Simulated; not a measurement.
# The Cr2NOS MXene monolayer between two gates, part 2 of 4

Aim: charge, voltage and capacitance of the Cr2NOS MXene monolayer in a field-effect set-up.

Plane-wave DFT, PBE-D3(BJ), built-in PAW (the session's first sound run).

So far. Step 2 (Relaxing the slab): The lattice constant a goes from 2.764 to 2.993 Å.

### Step 3. Gated layer, added electrons 0

The slab is cut off from its images along the normal. A charged sheet stands for each gate, the layer takes the opposite charge, and a barrier ahead of the sheet keeps electrons from leaking to it. The uncharged case sets the zero; a dense mesh is needed because few carriers fill a small part of the zone.

The cell differs from the one that the last finished run ended in (c 40.790 → 39.573 Å).

Input file input.yaml:

```yaml
crystal:
  lattice:
    - [2.9932552246, 0.0, 0.0]
    - [-1.4966276123, 2.5922350645, 0.0]
    - [0.0, 0.0, 39.5726926109]
  atoms:
    - { symbol: S, position: [0.3333333333, 0.6666666667, 0.4409606435], spin: 0.09 }
    - { symbol: Cr, position: [0.6666666667, 0.3333333333, 0.4814077439], spin: -1.71 }
    - { symbol: "N", position: [0.0, 0.0, 0.5059696988], spin: 0.03 }
    - { symbol: Cr, position: [0.3333333333, 0.6666666667, 0.536952743], spin: 1.99 }
    - { symbol: O, position: [0.6666666667, 0.3333333333, 0.5590393565], spin: -0.01 }
  periodic: [true, true, false]
  symmetry: { detect: true }
magnetization:
  spin_polarized: true
kpoints:
  mp_grid: { grid: [60, 60, 1] }
  band_path:
    path: [[0, 0, 0], [0.5, 0, 0], [0.33333333, 0.33333333, 0], [0, 0, 0]]
    npoints: 16
hamiltonian:
  xc: pbe
  dispersion: d3bj
scf:
  occupations: { method: fermi_dirac, width: 0.02585 }
  convergence: { dr2_threshold: 1.0e-10 }
output:
  forces: true
  eigenvalues: true
  dos: { projected: true, e_range: [-3, 3], de: 0.01 }
  write_potential: true
  write_density: true
  volumetric_format: npy
  elf: true
external_charges:
  - { charge: 0, barrier: 10, axis: 3, height: 25.623, sigma: 0.25 }
  - { charge: 0, barrier: 10, axis: 3, height: 13.95, sigma: 0.25 }
```

On the command line:

```console
dft run input.yaml --threads 4 --pin off --max-ram 12288MiB --backend cpu --events-out ev --progress --plain --runs-dir out
```

Numbers of over 12 decimals in the logs are rounded to 6 here.

The program printed:

```text
[...]
Crystal: 5 atoms, lattice volume = 307.053 Å³
Basis set: ecut = 420 eV, 5821 PW (Γ), exchange–correlation on 48×48×540 points (8 copies of the dense FFT grid, shifted against one another)
Bands: 30, of which v1, the nominal top of the filled ones, is band 23 counted from 1 (22 counted from 0)
Symmetry: 6 space group operations
[...]
k-points: 331 of 3600 (time reversal used)
[...]
Starting moments: Σ|m| = 3.83 μB on 5 of 5 sites
[...]
SCF iter   1: F=—  HF=-8606.799756 eV  |F-HF|=—  |Δ(HF+E_count)|=         —  Δρ=4.41e-2 (↑3.26e-2 ↓4.41e-2)  dr2=1.61e1  dr2_m=7.17e-1  M=0.881 μB ∫|m|=2.311 μB  β_m=0.30  ethr=3.10e-3  ⟨swp⟩=18.9  Hψ=188141  notcnv=0
[...]
SCF iter  15: F=-8611.884051 eV  HF=-8611.884051 eV  |F-HF|=1.31e-10  |Δ(HF+E_count)|=  6.18e-11  Δρ=2.57e-8 (↑2.57e-8 ↓1.26e-8)  dr2=7.61e-12  dr2_m=5.75e-13  M=0.479 μB ∫|m|=4.785 μB  ethr=1.00e-12  ⟨swp⟩=21.9  Hψ=166030  notcnv=0
SCF 1 converged in 15 iterations: F = -8611.884051 eV  dr2 = 7.61e-12
[...]
NSCF: frozen V_eff on 49 k-points
SCF converged after 15 iterations
Magnetization: 0.4788 μB (22.7394 up, 22.2606 down)
Absolute magnetization: 4.7859 μB (∫|ρ↑−ρ↓|, with the PAW one-centre terms)
[...]
Per-site moments (μB) at R_I (Å): [(0.092307, 0.971650), (-1.722784, 0.817882), (0.036029, 0.817882), (1.993192, 0.798851), (-0.012374, 0.798851)]
Free energy (F): -8611.884051 eV
[...]
Internal energy: -8611.875397 eV  (E = F + TS)
E sigma→0 (E₀):  -8611.879724 eV
Entropy (-TS):   -0.008653 eV (-1.731 meV/atom)
Fermi energy:    -6.035929 eV
[...]
--- Forces (eV/Å), atoms and charges each counted from 1 ---
  atom   1  S      0.00000000     0.00000000    -0.01654869
  atom   2  Cr     0.00000000     0.00000000     0.04838016
  atom   3  N      0.00000000     0.00000000    -0.02878144
  atom   4  Cr     0.00000000     0.00000000     0.01147463
  atom   5  O      0.00000000     0.00000000    -0.01144172
  external charge   1     0.00000000     0.00000000     0.00059537
  external charge   2     0.00000000     0.00000000    -0.00367907
  max |Σ_I F_I| component, the external charges' with the atoms': 7.61e-7 eV/Å
--- Band table (eV; the first three rows and the last of 662) ---
  k-point 0 ↑: bands = [... 19 lower, -7.6098, -6.2368, -5.8015, -5.8015, -5.0929, -5.0929, -4.3803, -3.7144, ... 3 higher]
  k-point 1 ↑: bands = [... 19 lower, -7.6088, -6.2468, -5.8184, -5.8128, -5.0877, -5.0811, -4.3705, -3.7238, ... 3 higher]
  k-point 2 ↑: bands = [... 19 lower, -7.6057, -6.2796, -5.8621, -5.8446, -5.0749, -5.0477, -4.3421, -3.7512, ... 3 higher]
  k-point 330 ↓: bands = [... 19 lower, -9.1051, -6.6750, -6.3742, -6.3307, -4.5335, -4.4403, -3.9007, -3.4859, ... 3 higher]
```

Wall time 5.8 min (4 threads of Arm Neoverse V2, shared host); peak memory 4 GiB; 23 min of CPU time.

The column dr2 measures how far the density is from self-consistency, as an energy; F and HF (Harris–Foulkes) agree once it is small.

Numbers from this step:

| Quantity | Value |
| --- | --- |
| energy at zero smearing | -8611.8797 eV |
| total moment | 0.4788 μB |
| site moments | 0.09231, -1.723, 0.03603, 1.993, -0.01237 μB |
| potential beyond the upper barrier and gate, less the barrier, from the Fermi level | 6.544 eV |

Running mean over a fixed 2.8 Å (it still follows the layers) of the planar mean; beyond a gate it holds the 10 eV model barrier. The electron's electrostatic potential energy less the Fermi level by z:

z (Å), electron's electrostatic potential energy less the Fermi level (eV) and a bar from the least value:
```
        4       15.5 #############################
        5       15.5 #############################
        6       15.5 #############################
        7       15.5 #############################
        8       15.5 #############################
        9       15.5 #############################
       10       15.5 #############################
       11       15.5 #############################
       12       15.5 #############################
       13       13.9 ###########################
       14       10.3 #######################
       15        6.6 ###################
       16        2.1 ##############
       17       -2.6 #########
       18       -8.1 ###
       19       -9.8 #
       20      -11.0 
       21      -10.4 #
       22       -5.5 ######
       23        0.9 #############
       24        6.1 ###################
       25        9.3 ######################
       26       12.9 ##########################
       27       16.2 ##############################
       28       16.5 ##############################
       29       16.5 ##############################
       30       16.5 ##############################
       31       16.5 ##############################
       32       16.5 ##############################
       33       16.5 ##############################
       34       16.5 ##############################
       35       16.5 ##############################
       36       16.5 ##############################
```

The density of states has structure finer than the step of the table below, so its rows give means over 0.2 eV, whole bins alone (the curve runs from -3 to 2 eV). Peaks (eV: height): total -2.73: 8.77, -1.07: 18.2, -0.70: 10.7, -0.26: 10.4, 1.52: 10.5, 1.62: 12.4, 1.82: 9.61; up -2.73: 6.78, -1.18: 5.79, -1.07: 16.8, -0.70: 9.93, 1.01: 3.94, 1.62: 8.95, 1.88: 4.67; down -2.83: 4.50, -0.26: 7.58, -0.06: 4.15, 1.31: 4.03, 1.52: 9.97, 1.61: 4.26, 1.82: 5.59.

Table of density of states by energy, zero at the Fermi level; means over each step; values in states/eV a cell:

```tsv
energy (eV)	total	up	down
-2.8	4.59	2.19	2.40
-2.6	2.95	1.50	1.45
-2.4	2.34	0.901	1.44
-2.2	2.08	0.762	1.32
-2.0	1.75	0.576	1.17
-1.8	1.57	0.652	0.920
-1.6	1.87	1.45	0.416
-1.4	1.89	1.48	0.413
-1.2	4.06	2.01	2.04
-1.0	4.02	2.71	1.31
-0.8	2.60	1.69	0.910
-0.6	3.48	3.18	0.305
-0.4	1.91	1.14	0.775
-0.2	6.61	2.21	4.39
0.0	3.88	1.65	2.22
0.2	1.91	0.487	1.43
0.4	0.721	0	0.721
0.6	0.712	0	0.712
0.8	0.862	0.862	0
1.0	2.70	2.70	0
1.2	1.74	1.31	0.428
1.4	2.75	0.658	2.09
1.6	8.26	4.28	3.97
1.8	6.58	3.82	2.76
```

Projected DOS per atom over height of the atomic layer and energy from the Fermi level. Layers: S Cr N Cr O from below.

Ten even steps from '_' (0.01 states/eV) to '@' (3.14 states/eV), each cell a mean:
```
::##__##..
..%%__@@::
__::__**__
__--__..__
__++__..__
__________
__..______
....______
..--__::..
::@@..==..
__--__::__
__..__##__
__::__::__
..==..%%::
__--__..__
..::__::__
..::______
::::______
--..______
--..______
##....__..
==..____..
```
Columns: height of the atomic layer (Å) from 17.4 to 22.1 (not evenly spaced); rows upwards: energy from the Fermi level (eV) from -2.98 to 1.97.

Projected DOS per atom, spin up over height of the atomic layer and energy from the Fermi level. Layers: S Cr N Cr O from below.

Ten even steps from '_' (0.00 states/eV) to '@' (2.44 states/eV), each cell a mean:
```
..##__--..
..%%__++::
__..______
__--______
__##__..__
__________
__________
__________
______::..
______==..
______--__
______@@__
______::__
______@@::
______..__
::..__--__
..________
..________
..________
::________
**....____
::________
```
Columns: height of the atomic layer (Å) from 17.4 to 22.1 (not evenly spaced); rows upwards: energy from the Fermi level (eV) from -2.98 to 1.97.

Projected DOS per atom, spin down over height of the atomic layer and energy from the Fermi level. Layers: S Cr N Cr O from below.

Values in states/eV, 22 rows by 5 columns, each cell a mean:
```
0.31 0.42 0.11 1.52 0.09
0.18 0.57 0.18 1.79 0.09
0.22 0.47 0.13 1.82 0.11
0.06 0.10 0.02 0.35 0.01
0.00 0.00 0.00 0.00 0.00
0.00 0.00 0.00 0.00 0.00
0.30 0.34 0.15 0.10 0.03
0.34 0.46 0.17 0.11 0.05
0.39 0.97 0.17 0.12 0.03
0.66 2.70 0.20 0.21 0.04
0.19 0.87 0.07 0.05 0.02
0.05 0.25 0.04 0.01 0.02
0.14 0.64 0.10 0.03 0.07
0.14 1.04 0.17 0.09 0.12
0.07 0.89 0.17 0.10 0.15
0.02 0.22 0.01 0.01 0.00
0.20 0.49 0.05 0.02 0.02
0.38 0.67 0.06 0.03 0.04
0.57 0.46 0.10 0.03 0.13
0.68 0.33 0.17 0.05 0.22
0.87 0.28 0.19 0.06 0.26
0.83 0.32 0.18 0.07 0.36
```
Columns: height of the atomic layer (Å) from 17.4 to 22.1 (not evenly spaced); rows upwards: energy from the Fermi level (eV) from -2.98 to 1.97.

Deep bands are left out, so band numbers here count from the lowest band kept and differ from the log's. The electronic bands at the labelled points (eV, zero at the Fermi level; # counts the bands kept):

```tsv
point	up #10	up #11	up #12	up #13	down #10	down #11	down #12	down #13
Γ	-0.20	0.23	0.23	0.94	-0.16	0.18	0.18	1.31
halfway	-1.19	-0.61	0.01	0.88	-1.30	0.11	0.11	1.50
M	-1.01	-0.71	-0.54	0.83	-1.30	-0.36	-0.06	1.53
halfway	-1.06	-0.75	-0.24	1.26	-0.82	-0.27	-0.15	1.57
K	-1.07	-0.82	-0.02	1.53	-0.64	-0.34	-0.29	1.50
halfway	-1.16	-0.64	-0.11	1.08	-1.21	-0.30	0.49	1.25
Γ	-0.20	0.23	0.23	0.94	-0.16	0.18	0.18	1.31
```

Spin density in the ca plane at fractional y = 0.333, with atoms of Cr and O within 0.2 Å of it.

Ten even steps from '0' (-2.8 e/Å³) to '9' (0.2 e/Å³), each cell a mean:
```
99999999999999878999999999999999999999999999
99999999999998536899999999999999999999999999
99999999999987205899999999999999999999999999
99999999999998647899999999999999999999999999
99999999999999888999999999999999999999999999
99999999999999999999999999999999999999999999
99999999999999999999999999999999999999999999
99999999999999999999999999999999999999999999
```
Columns run along c (16.0 Å, from fractional 0.35 to 0.75 of the cell), rows up along a (3.0 Å). Atoms in or near the plane, at fractional coordinates: Cr at (0.48, 0.67), O at (0.56, 0.67).

ELF in the ca plane at fractional y = 0.333, with atoms of Cr and O within 0.2 Å of it. It is the smooth field of the valence electrons, not physical close to the nuclei.

Ten even steps from '0' (0.00) to '9' (0.93), each cell a mean:
```
00000001345532342222126887420000000000000000
00000000012214897211158788741000000000000000
00000000001115998311267479741000000000000000
00000000112323786211158788631000000000000000
00000002456642232232125776410000000000000000
00000025788874113652111221000000000000000000
00000136888875225763121000000000000000000000
00000024678863113552111232100000000000000000
```
Columns run along c (16.0 Å, from fractional 0.35 to 0.75 of the cell), rows up along a (3.0 Å). Atoms in or near the plane, at fractional coordinates: Cr at (0.48, 0.67), O at (0.56, 0.67).

Valence density in the ca plane at fractional y = 0.333, with atoms of Cr and O within 0.2 Å of it. It is the smooth field of the valence electrons, not physical close to the nuclei.

Values in e/Å³, 5 rows by 16 columns, each cell a mean:
```
 0  0  0  0  0  0  0  3  1  0  2  1  0  0  0  0
 0  0  0  0  0  0  0 12  4  0  4  2  0  0  0  0
 0  0  0  0  0  0  0  3  1  0  2  1  0  0  0  0
 0  0  0  0  0  0  1  0  0  0  0  0  0  0  0  0
 0  0  0  0  0  0  1  0  0  0  0  0  0  0  0  0
```
Columns run along c (16.0 Å, from fractional 0.29 to 0.70 of the cell), rows up along a (3.0 Å). Atoms in or near the plane, at fractional coordinates: Cr at (0.48, 0.67), O at (0.56, 0.67).

There is no gap.

### Step 4. Gated layer, added electrons 1×10¹³ per cm²

input.yaml, the sections that differ from step 3:

```yaml
total_charge: -0.00776
kpoints:
  mp_grid: { grid: [60, 60, 1] }
output:
  forces: true
  eigenvalues: true
  write_potential: true
  write_density: true
  volumetric_format: npy
external_charges:
  - { charge: 0, barrier: 10, axis: 3, height: 25.623, sigma: 0.25 }
  - { charge: 0.00388, axis: 3, height: 27.123, sigma: 0.5 }
  - { charge: 0, barrier: 10, axis: 3, height: 13.95, sigma: 0.25 }
  - { charge: 0.00388, axis: 3, height: 12.45, sigma: 0.5 }
# crystal, magnetization, hamiltonian, scf: as in step 3
```

The program printed:

```text
[...]
Crystal: 5 atoms, lattice volume = 307.053 Å³
Basis set: ecut = 420 eV, 5821 PW (Γ), exchange–correlation on 48×48×540 points (8 copies of the dense FFT grid, shifted against one another)
Bands: 30, of which v1, the nominal top of the filled ones, is band 23 counted from 1 (22 counted from 0)
Symmetry: 6 space group operations
[...]
k-points: 331 of 3600 (time reversal used)
[...]
Starting moments: Σ|m| = 3.83 μB on 5 of 5 sites
[...]
SCF iter   1: F=—  HF=-8606.813624 eV  |F-HF|=—  |Δ(HF+E_count)|=         —  Δρ=4.41e-2 (↑3.26e-2 ↓4.41e-2)  dr2=1.61e1  dr2_m=7.13e-1  M=0.882 μB ∫|m|=2.318 μB  β_m=0.30  ethr=3.10e-3  ⟨swp⟩=18.9  Hψ=187463  notcnv=0
[...]
SCF iter  15: F=-8611.929518 eV  HF=-8611.929518 eV  |F-HF|=1.27e-11  |Δ(HF+E_count)|=  2.00e-11  Δρ=4.56e-8 (↑3.86e-8 ↓4.56e-8)  dr2=4.16e-11  dr2_m=1.41e-12  M=0.480 μB ∫|m|=4.789 μB  ethr=1.00e-12  ⟨swp⟩=21.9  Hψ=168531  notcnv=0
SCF 1 converged in 15 iterations: F = -8611.929518 eV  dr2 = 4.16e-11
[...]
SCF converged after 15 iterations
Magnetization: 0.4804 μB (22.7441 up, 22.2637 down)
Absolute magnetization: 4.7907 μB (∫|ρ↑−ρ↓|, with the PAW one-centre terms)
[...]
Per-site moments (μB) at R_I (Å): [(0.092065, 0.971650), (-1.724370, 0.817882), (0.036091, 0.817882), (1.995346, 0.798851), (-0.011399, 0.798851)]
Free energy (F): -8611.929518 eV
[...]
Internal energy: -8611.920865 eV  (E = F + TS)
E sigma→0 (E₀):  -8611.925191 eV
Entropy (-TS):   -0.008653 eV (-1.731 meV/atom)
Fermi energy:    -5.657177 eV
[...]
--- Forces (eV/Å), atoms and charges each counted from 1 ---
  atom   1  S      0.00000000     0.00000000    -0.01802148
  atom   2  Cr    -0.00000000     0.00000000     0.05422091
  atom   3  N      0.00000000     0.00000000    -0.03088330
  atom   4  Cr     0.00000000     0.00000000    -0.01421066
  atom   5  O      0.00000000     0.00000000     0.01213167
  external charge   1     0.00000000     0.00000000     0.00063416
  external charge   2     0.00000000     0.00000000    -0.00017539
  external charge   3     0.00000000     0.00000000    -0.00387009
  external charge   4     0.00000000     0.00000000     0.00017535
  max |Σ_I F_I| component, the external charges' with the atoms': 1.18e-6 eV/Å
--- Band table (eV; the first three rows and the last of 662) ---
  k-point 0 ↑: bands = [... 19 lower, -7.2300, -5.8621, -5.4247, -5.4247, -4.7126, -4.7126, -4.0014, -3.3375, ... 3 higher]
  k-point 1 ↑: bands = [... 19 lower, -7.2290, -5.8720, -5.4417, -5.4359, -4.7075, -4.7009, -3.9915, -3.3469, ... 3 higher]
  k-point 2 ↑: bands = [... 19 lower, -7.2260, -5.9045, -5.4857, -5.4677, -4.6948, -4.6676, -3.9632, -3.3743, ... 3 higher]
  k-point 330 ↓: bands = [... 19 lower, -8.7324, -6.2971, -5.9973, -5.9535, -4.1554, -4.0578, -3.5204, -3.1053, ... 3 higher]
```

The job ended after 5.3 min (4 threads; peak memory 4 GiB; 21 min of CPU time).

This step gave:

```
energy at zero smearing                                                             : -8611.9252 eV
total moment                                                                        : 0.4804 μB
site moments                                                                        : 0.09207, -1.724, 0.03609, 1.995, -0.01140 μB
potential beyond the upper barrier and gate, less the barrier, from the Fermi level : 6.145 eV
```

Force by atom:

```tsv
atom	x (eV/Å)	y (eV/Å)	z (eV/Å)	size
S1	0.0000	0.0000	-0.0180	0.0180
Cr2	0.0000	0.0000	0.0542	0.0542
N3	0.0000	0.0000	-0.0309	0.0309
Cr4	0.0000	0.0000	-0.0142	0.0142
O5	0.0000	0.0000	0.0121	0.0121
```

Against the uncharged case this takes +0.38 V.

### Step 5. Gated layer, added electrons -1×10¹³ per cm²

Changes to input.yaml since step 4:

```diff
@@ -15,3 +15,3 @@
   spin_polarized: true
-total_charge: -0.00776
+total_charge: 0.00776
 kpoints:
@@ -32,4 +32,4 @@
   - { charge: 0, barrier: 10, axis: 3, height: 25.623, sigma: 0.25 }
-  - { charge: 0.00388, axis: 3, height: 27.123, sigma: 0.5 }
+  - { charge: -0.00388, axis: 3, height: 27.123, sigma: 0.5 }
   - { charge: 0, barrier: 10, axis: 3, height: 13.95, sigma: 0.25 }
-  - { charge: 0.00388, axis: 3, height: 12.45, sigma: 0.5 }
+  - { charge: -0.00388, axis: 3, height: 12.45, sigma: 0.5 }
```

The program printed:

```text
[...]
Crystal: 5 atoms, lattice volume = 307.053 Å³
Basis set: ecut = 420 eV, 5821 PW (Γ), exchange–correlation on 48×48×540 points (8 copies of the dense FFT grid, shifted against one another)
Bands: 30, of which v1, the nominal top of the filled ones, is band 22 counted from 1 (21 counted from 0)
Symmetry: 6 space group operations
[...]
k-point 0 ↑: bands = [... 18 lower, -7.9901, -7.9901, -6.6120, -6.1789, -6.1789, -5.4738, -5.4738, -4.7598, ... 4 higher]
  k-point 1 ↑: bands = [... 18 lower, -7.9906, -7.9891, -6.6222, -6.1957, -6.1902, -5.4686, -5.4619, -4.7500, ... 4 higher]
  k-point 2 ↑: bands = [... 18 lower, -7.9916, -7.9860, -6.6553, -6.2392, -6.2222, -5.4556, -5.4284, -4.7217, ... 4 higher]
  k-point 330 ↓: bands = [... 18 lower, -9.7410, -9.4783, -7.0535, -6.7516, -6.7084, -4.9121, -4.8233, -4.2816, ... 4 higher]
[key lines of the parts left out:]
SCF converged after 15 iterations
Magnetization: 0.4773 μB (22.7348 up, 22.2574 down)
Free energy (F): -8611.835840 eV
Fermi energy:    -6.415258 eV
```

Run time: 5.4 min. Hardware: 4 threads; peak memory 4 GiB.

Against the uncharged case this takes -0.38 V.

### Step 6. Gated layer, added electrons 3×10¹³ per cm²

Changes to input.yaml since step 5:

```diff
@@ -15,3 +15,3 @@
   spin_polarized: true
-total_charge: 0.00776
+total_charge: -0.023278
 kpoints:
@@ -32,4 +32,4 @@
   - { charge: 0, barrier: 10, axis: 3, height: 25.623, sigma: 0.25 }
-  - { charge: -0.00388, axis: 3, height: 27.123, sigma: 0.5 }
+  - { charge: 0.011639, axis: 3, height: 27.123, sigma: 0.5 }
   - { charge: 0, barrier: 10, axis: 3, height: 13.95, sigma: 0.25 }
-  - { charge: -0.00388, axis: 3, height: 12.45, sigma: 0.5 }
+  - { charge: 0.011639, axis: 3, height: 12.45, sigma: 0.5 }
```

The program printed:

```text
[...]
Crystal: 5 atoms, lattice volume = 307.053 Å³
Basis set: ecut = 420 eV, 5821 PW (Γ), exchange–correlation on 48×48×540 points (8 copies of the dense FFT grid, shifted against one another)
Bands: 30, of which v1, the nominal top of the filled ones, is band 23 counted from 1 (22 counted from 0)
Symmetry: 6 space group operations
[...]
k-point 0 ↑: bands = [... 19 lower, -6.4723, -5.1145, -4.6730, -4.6730, -3.9541, -3.9541, -3.2456, -2.5854, ... 3 higher]
  k-point 1 ↑: bands = [... 19 lower, -6.4713, -5.1242, -4.6901, -4.6841, -3.9491, -3.9424, -3.2357, -2.5949, ... 3 higher]
  k-point 2 ↑: bands = [... 19 lower, -6.4683, -5.1561, -4.7346, -4.7157, -3.9365, -3.9094, -3.2073, -2.6225, ... 3 higher]
  k-point 330 ↓: bands = [... 19 lower, -7.9889, -5.5432, -5.2454, -5.2011, -3.4012, -3.2945, -2.7615, -2.3459, ... 3 higher]
[key lines of the parts left out:]
SCF converged after 15 iterations
Magnetization: 0.4837 μB (22.7535 up, 22.2698 down)
Free energy (F): -8612.012230 eV
Fermi energy:    -4.901554 eV
```

The job ended after 5.2 min (4 threads; peak memory 4 GiB; 21 min of CPU time).

Against the uncharged case this takes +1.13 V.

(Part 2 of 4 ends here.)

[Logs are printed without paths, hosts, clocks, repeated set-up lines and the standing remarks that a program may print on its own settings, such as how far it seeks lower states.]

[Hosts, paths, dates, database ids (printed as entryN), source tags and the programs' standing remarks are cut or masked in the printed files.]

[Maps of the electrostatic potential energy from the program leave out the sawtooth potential of an applied field or a dipole correction, so their vacuum need not be flat; planar profiles and work functions include it.]

[The density of states shown here was stored with 400 of the rows of the run's finer table, so its peaks can read low, often by over a quarter, or be missed, and its means over a window can be off by a tenth or more.]
